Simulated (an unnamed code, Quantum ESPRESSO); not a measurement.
# Ni(100), 5 layers, one monolayer of C on top sites: vacuum level and surface dipole, part 3 of 12

Aim: the work function of each face of Ni(100), 5 layers, one monolayer of C on top sites, and how it moves with functional, pseudopotentials and boundary condition.

Quantum ESPRESSO 7.5; plane-wave DFT, PBE, GBRV ultrasoft pseudopotentials; geometry and cross-check by the unnamed code with PAW datasets.

So far. Step 4 (Potential by pp.x): The vacuum is flat to 0.2 meV/Å, so its level is well defined. Inside the slab the curve depends on the local part of the pseudopotentials; only the vacuum level has a meaning of its own. Step 5 (Planar and running averages): Where the running mean is not flat inside, average.x's window, rounded to the grid, doesn't match the spacings there.

## Step 6: Valence density

The density shows how far the electrons spill into the vacuum.

rho.in reads:

```
&inputpp
  prefix = 'scf'
  outdir = './out'
  filplot = 'rho.dat'
  plot_num = 0
/
```

Command:

```console
> OMP_NUM_THREADS=1 mpirun -n 4 pp.x -in rho.in > rho.out
```

The log of the run:

```text
[banner, memory and clock lines left out]
Program POST-PROC v.7.5 starts

          URL

     ./out/scf.save/

     IMPORTANT: XC functional enforced from input :
     Exchange-correlation= PBE
                           (   1   4   3   4   0   0   0)
     Any further DFT definition will be discarded
     Please, verify this is what you really want

     Check: negative core charge=   -0.000013

     negative rho (up, down):  3.530E-04 4.143E-04

     Adding external electric field

     Computed dipole along edir(3) :
        Dipole               -0.1057 Ry au,         -0.2688 Debye
        Dipole field         -0.0012 Ry au,

        Potential amp.        0.1153 Ry
        Total length         47.2401 bohr

     Adding external electric field

     Computed dipole along edir(3) :
        Dipole               -0.1057 Ry au,         -0.2688 Debye
        Dipole field         -0.0012 Ry au,

        Potential amp.        0.1153 Ry
        Total length         47.2401 bohr

     Calling punch_plot, plot_num =   0
     Writing data to file  rho.dat
     Message from routine chdens:
     namelist plot not found or invalid, exiting
```

Read from the output:

```
electrons by integration : 94.00 e
```

The valence density, planar mean oscillates, so the rows of the table below give means over windows of 1.74 Å about each position, cut where the curve ends. Its maxima inside the range that stand out by 2 % of the span (Å: e/Å³): 8.3: 3.83, 10.1: 3.87, 11.8: 3.87, 13.5: 3.85, 15.4: 3.87, 16.8: 0.468. Its minima: 9.1: 0.364, 11.0: 0.366, 12.7: 0.374, 14.5: 0.312, 16.3: 0.359.

Mean over planes. Valence density, planar mean against z; means over each step:

```
z (Å)  valence density, planar mean (e/Å³)
 4.35                               1.2e-4
 6.09                               0.0105
 7.83                                 1.48
 9.57                                 1.65
11.31                                 1.65
13.05                                 1.67
14.79                                 1.54
16.53                                0.609
18.27                                0.107
20.01                               4.8e-4
21.75                                    0
```

Valence density in the ca plane at fractional y = 0.000, with atoms of Ni and C within 0.2 Å of it. It is the smooth field of the valence electrons, not physical close to the nuclei.

Ten steps, logarithmic in the rise over the least value, from '0' (0 e/Å³) to '9' (39 e/Å³), each cell a mean:
```
98511001279731100137973333210000000000000000
65211111146421111124642222210000000000000000
22111111112111111111211111100000000000000000
11111111111111111111111010000000000000000000
11111111111111111111111111000000000000000000
33211111133311111113321122100000000000000000
88411001268731100137863333210000000000000000
99510001389841100148984333310000000000000000
```
Columns run along c (16.0 Å, from fractional 0.32 to 0.93 of the cell), rows up along a (2.5 Å). Atoms in or near the plane, at fractional coordinates: Ni at (0.32, 0.00), Ni at (0.45, 0.00), Ni at (0.59, 0.00), C at (0.66, 0.00).

The density integrates to 94.000 electrons, as the 94 of the input ask.

## Step 7: Projected density of states

projwfc.x splits the states by atom and orbital; the spilling says how much the atomic basis misses.

pdos.in reads:

```
&projwfc
  prefix = 'scf'
  outdir = './out'
  filpdos = 'pdos'
  Emin = -5.005
  Emax = 6.995
  DeltaE = 0.1
  ngauss = 0
  degauss = 0.01
/
```

Command:

```console
> OMP_NUM_THREADS=1 mpirun -n 4 projwfc.x -in pdos.in > pdos.out
```

The log of the run:

```text
[banner, memory and clock lines left out]
Program PROJWFC v.7.5 starts

          URL

     ./out/scf.save/

     IMPORTANT: XC functional enforced from input :
     Exchange-correlation= PBE
                           (   1   4   3   4   0   0   0)
     Any further DFT definition will be discarded
     Please, verify this is what you really want

     Check: negative core charge=   -0.000013

     negative rho (up, down):  3.530E-04 4.143E-04

     Adding external electric field

     Computed dipole along edir(3) :
        Dipole               -0.1057 Ry au,         -0.2688 Debye
        Dipole field         -0.0012 Ry au,

        Potential amp.        0.1153 Ry
        Total length         47.2401 bohr

     Adding external electric field

     Computed dipole along edir(3) :
        Dipole               -0.1057 Ry au,         -0.2688 Debye
        Dipole field         -0.0012 Ry au,

        Potential amp.        0.1153 Ry
        Total length         47.2401 bohr

     Gaussian broadening (read from input): ngauss,degauss=   0    0.010000

     Calling projwave ....
     one sub-group per band group will be used

     linear algebra parallelized on   4 procs

  Problem Sizes
  natomwfc =           69
  nx       =           35
  nbnd     =           56
  nkstot   =          148
  npwx     =         1194
  nkb      =           98

     Atomic states used for projection
     (read from pseudopotential files):

     state #   1: atom   1 (Ni ), wfc  1 (l=0 m= 1)
     state #   2: atom   1 (Ni ), wfc  2 (l=1 m= 1)
     state #   3: atom   1 (Ni ), wfc  2 (l=1 m= 2)
     state #   4: atom   1 (Ni ), wfc  2 (l=1 m= 3)
     state #   5: atom   1 (Ni ), wfc  3 (l=2 m= 1)
     state #   6: atom   1 (Ni ), wfc  3 (l=2 m= 2)
     state #   7: atom   1 (Ni ), wfc  3 (l=2 m= 3)
     state #   8: atom   1 (Ni ), wfc  3 (l=2 m= 4)
     state #   9: atom   1 (Ni ), wfc  3 (l=2 m= 5)
     state #  10: atom   1 (Ni ), wfc  4 (l=0 m= 1)
     state #  11: atom   1 (Ni ), wfc  5 (l=1 m= 1)
     state #  12: atom   1 (Ni ), wfc  5 (l=1 m= 2)
     state #  13: atom   1 (Ni ), wfc  5 (l=1 m= 3)
     state #  14: atom   2 (Ni ), wfc  1 (l=0 m= 1)
     state #  15: atom   2 (Ni ), wfc  2 (l=1 m= 1)
     state #  16: atom   2 (Ni ), wfc  2 (l=1 m= 2)
     state #  17: atom   2 (Ni ), wfc  2 (l=1 m= 3)
     state #  18: atom   2 (Ni ), wfc  3 (l=2 m= 1)
     state #  19: atom   2 (Ni ), wfc  3 (l=2 m= 2)
     state #  20: atom   2 (Ni ), wfc  3 (l=2 m= 3)
     state #  21: atom   2 (Ni ), wfc  3 (l=2 m= 4)
     state #  22: atom   2 (Ni ), wfc  3 (l=2 m= 5)
     state #  23: atom   2 (Ni ), wfc  4 (l=0 m= 1)
     state #  24: atom   2 (Ni ), wfc  5 (l=1 m= 1)
     state #  25: atom   2 (Ni ), wfc  5 (l=1 m= 2)
     state #  26: atom   2 (Ni ), wfc  5 (l=1 m= 3)
     state #  27: atom   3 (Ni ), wfc  1 (l=0 m= 1)
     state #  28: atom   3 (Ni ), wfc  2 (l=1 m= 1)
     state #  29: atom   3 (Ni ), wfc  2 (l=1 m= 2)
     state #  30: atom   3 (Ni ), wfc  2 (l=1 m= 3)
     state #  31: atom   3 (Ni ), wfc  3 (l=2 m= 1)
     state #  32: atom   3 (Ni ), wfc  3 (l=2 m= 2)
     state #  33: atom   3 (Ni ), wfc  3 (l=2 m= 3)
     state #  34: atom   3 (Ni ), wfc  3 (l=2 m= 4)
     state #  35: atom   3 (Ni ), wfc  3 (l=2 m= 5)
     state #  36: atom   3 (Ni ), wfc  4 (l=0 m= 1)
     state #  37: atom   3 (Ni ), wfc  5 (l=1 m= 1)
     state #  38: atom   3 (Ni ), wfc  5 (l=1 m= 2)
     state #  39: atom   3 (Ni ), wfc  5 (l=1 m= 3)
     state #  40: atom   4 (Ni ), wfc  1 (l=0 m= 1)
     state #  41: atom   4 (Ni ), wfc  2 (l=1 m= 1)
     state #  42: atom   4 (Ni ), wfc  2 (l=1 m= 2)
     state #  43: atom   4 (Ni ), wfc  2 (l=1 m= 3)
     state #  44: atom   4 (Ni ), wfc  3 (l=2 m= 1)
     state #  45: atom   4 (Ni ), wfc  3 (l=2 m= 2)
     state #  46: atom   4 (Ni ), wfc  3 (l=2 m= 3)
     state #  47: atom   4 (Ni ), wfc  3 (l=2 m= 4)
     state #  48: atom   4 (Ni ), wfc  3 (l=2 m= 5)
     state #  49: atom   4 (Ni ), wfc  4 (l=0 m= 1)
     state #  50: atom   4 (Ni ), wfc  5 (l=1 m= 1)
     state #  51: atom   4 (Ni ), wfc  5 (l=1 m= 2)
     state #  52: atom   4 (Ni ), wfc  5 (l=1 m= 3)
     state #  53: atom   5 (Ni ), wfc  1 (l=0 m= 1)
     state #  54: atom   5 (Ni ), wfc  2 (l=1 m= 1)
     state #  55: atom   5 (Ni ), wfc  2 (l=1 m= 2)
     state #  56: atom   5 (Ni ), wfc  2 (l=1 m= 3)
     state #  57: atom   5 (Ni ), wfc  3 (l=2 m= 1)
     state #  58: atom   5 (Ni ), wfc  3 (l=2 m= 2)
     state #  59: atom   5 (Ni ), wfc  3 (l=2 m= 3)
     state #  60: atom   5 (Ni ), wfc  3 (l=2 m= 4)
     state #  61: atom   5 (Ni ), wfc  3 (l=2 m= 5)
     state #  62: atom   5 (Ni ), wfc  4 (l=0 m= 1)
     state #  63: atom   5 (Ni ), wfc  5 (l=1 m= 1)
     state #  64: atom   5 (Ni ), wfc  5 (l=1 m= 2)
     state #  65: atom   5 (Ni ), wfc  5 (l=1 m= 3)
     state #  66: atom   6 (C  ), wfc  1 (l=0 m= 1)
     state #  67: atom   6 (C  ), wfc  2 (l=1 m= 1)
     state #  68: atom   6 (C  ), wfc  2 (l=1 m= 2)
     state #  69: atom   6 (C  ), wfc  2 (l=1 m= 3)

[... projections of each state ...]
Lowdin Charges:

     Atom #   1: total charge =  17.9148, s =  2.5106, p =  6.8607, d =  8.5436,
                 spin up      =   9.3420, s =  1.2526,
                 spin up      =   9.3420, p =  3.4033, pz=  1.1019, px=  1.1507, py=  1.1507,
                 spin up      =   9.3420, d =  4.6861, dz2=  0.9465, dxz=  0.9402, dyz=  0.9402, dx2-y2=  0.9184, dxy=  0.9408,
                 spin down    =   8.5728, s =  1.2580,
                 spin down    =   8.5728, p =  3.4574, pz=  1.1194, px=  1.1690, py=  1.1690,
                 spin down    =   8.5728, d =  3.8574, dz2=  0.8345, dxz=  0.7608, dyz=  0.7608, dx2-y2=  0.7427, dxy=  0.7586,
                 polarization =   0.7692, s = -0.0054, p = -0.0541, d =  0.8287,
     Atom #   2: total charge =  18.0000, s =  2.4547, p =  7.0803, d =  8.4650,
                 spin up      =   9.3535, s =  1.2221,
                 spin up      =   9.3535, p =  3.5148, pz=  1.1771, px=  1.1688, py=  1.1688,
                 spin up      =   9.3535, d =  4.6166, dz2=  0.9287, dxz=  0.9177, dyz=  0.9177, dx2-y2=  0.9135, dxy=  0.9389,
                 spin down    =   8.6466, s =  1.2326,
                 spin down    =   8.6466, p =  3.5656, pz=  1.1942, px=  1.1857, py=  1.1857,
                 spin down    =   8.6466, d =  3.8484, dz2=  0.8445, dxz=  0.7145, dyz=  0.7145, dx2-y2=  0.7444, dxy=  0.8304,
                 polarization =   0.7069, s = -0.0106, p = -0.0508, d =  0.7683,
     Atom #   3: total charge =  17.9701, s =  2.4487, p =  7.0572, d =  8.4642,
                 spin up      =   9.3241, s =  1.2198,
                 spin up      =   9.3241, p =  3.5039, pz=  1.1679, px=  1.1680, py=  1.1680,
                 spin up      =   9.3241, d =  4.6004, dz2=  0.9334, dxz=  0.9115, dyz=  0.9115, dx2-y2=  0.9114, dxy=  0.9326,
                 spin down    =   8.6460, s =  1.2289,
                 spin down    =   8.6460, p =  3.5533, pz=  1.1851, px=  1.1841, py=  1.1841,
                 spin down    =   8.6460, d =  3.8637, dz2=  0.8440, dxz=  0.7229, dyz=  0.7229, dx2-y2=  0.7434, dxy=  0.8305,
                 polarization =   0.6782, s = -0.0091, p = -0.0494, d =  0.7367,
     Atom #   4: total charge =  17.9915, s =  2.4529, p =  7.0418, d =  8.4968,
                 spin up      =   9.3012, s =  1.2237,
                 spin up      =   9.3012, p =  3.5006, pz=  1.1661, px=  1.1672, py=  1.1672,
                 spin up      =   9.3012, d =  4.5769, dz2=  0.9269, dxz=  0.9048, dyz=  0.9048, dx2-y2=  0.9178, dxy=  0.9227,
                 spin down    =   8.6904, s =  1.2292,
                 spin down    =   8.6904, p =  3.5412, pz=  1.1768, px=  1.1822, py=  1.1822,
                 spin down    =   8.6904, d =  3.9200, dz2=  0.8227, dxz=  0.7688, dyz=  0.7688, dx2-y2=  0.7176, dxy=  0.8422,
                 polarization =   0.6108, s = -0.0055, p = -0.0406, d =  0.6569,
     Atom #   5: total charge =  18.0918, s =  2.4698, p =  7.1349, d =  8.4871,
                 spin up      =   9.0752, s =  1.2333,
                 spin up      =   9.0752, p =  3.5585, pz=  1.2234, px=  1.1675, py=  1.1675,
                 spin up      =   9.0752, d =  4.2834, dz2=  0.7502, dxz=  0.8569, dyz=  0.8569, dx2-y2=  0.8607, dxy=  0.9587,
                 spin down    =   9.0165, s =  1.2365,
                 spin down    =   9.0165, p =  3.5764, pz=  1.2321, px=  1.1721, py=  1.1721,
                 spin down    =   9.0165, d =  4.2037, dz2=  0.7400, dxz=  0.8256, dyz=  0.8256, dx2-y2=  0.8656, dxy=  0.9469,
                 polarization =   0.0587, s = -0.0031, p = -0.0179, d =  0.0797,
     Atom #   6: total charge =   3.8274, s =  1.5564, p =  2.2710, d =  0.0000,
                 spin up      =   1.9279, s =  0.7788,
                 spin up      =   1.9279, p =  1.1491, pz=  0.4707, px=  0.3392, py=  0.3392,
                 spin up      =   1.9279, d =  0.0000, dz2=  0.0000, dxz=  0.0000, dyz=  0.0000, dx2-y2=  0.0000, dxy=  0.0000,
                 spin down    =   1.8995, s =  0.7775,
                 spin down    =   1.8995, p =  1.1219, pz=  0.4800, px=  0.3210, py=  0.3210,
                 spin down    =   1.8995, d =  0.0000, dz2=  0.0000, dxz=  0.0000, dyz=  0.0000, dx2-y2=  0.0000, dxy=  0.0000,
                 polarization =   0.0284, s =  0.0013, p =  0.0271, d =  0.0000,
     Spilling Parameter:   0.0022
```

Read from the output:

* spilling of the projection: 0.0022

Projected DOS an atom, spin up over height of the atomic layer and energy from the Fermi level. Columns are the atomic layers from the bottom up.

Ten even steps from '0' (0.00 states/eV) to '9' (2.20 states/eV), each cell a mean:
```
000011
000011
000011
000111
333520
976830
966640
844531
767661
455571
444341
244451
254330
122231
011110
000000
000000
000000
000000
000000
000000
000000
```
Columns: height of the atomic layer (Å) from 8.3 to 17.1; rows upwards: energy from the Fermi level (eV) from -8.00 to 1.40.

Projected DOS an atom, spin dn over height of the atomic layer and energy from the Fermi level. Columns are the atomic layers from the bottom up.

Ten even steps from '0' (0.00 states/eV) to '9' (1.97 states/eV), each cell a mean:
```
100012
101111
554311
967821
955720
965740
756530
566541
445491
344361
255361
132351
122251
011131
000010
000000
000000
000000
000000
000000
000000
000000
```
Columns: height of the atomic layer (Å) from 8.3 to 17.1; rows upwards: energy from the Fermi level (eV) from -8.00 to 1.40.

The atomic orbitals miss 0.2 % of the occupied states; for empty states the projections can miss much more.

[end of part 3 of 12]

[Logs are printed without paths, hosts, clocks, repeated set-up lines and the standing remarks that a program may print on its own settings, such as how far it seeks lower states.]

[Hosts, paths, dates, database ids (printed as entryN), source tags and the programs' standing remarks are cut or masked in the printed files.]

[Maps of the electrostatic potential energy from the unnamed code leave out the sawtooth potential of an applied field or a dipole correction, so their vacuum need not be flat; planar profiles and work functions include it.]
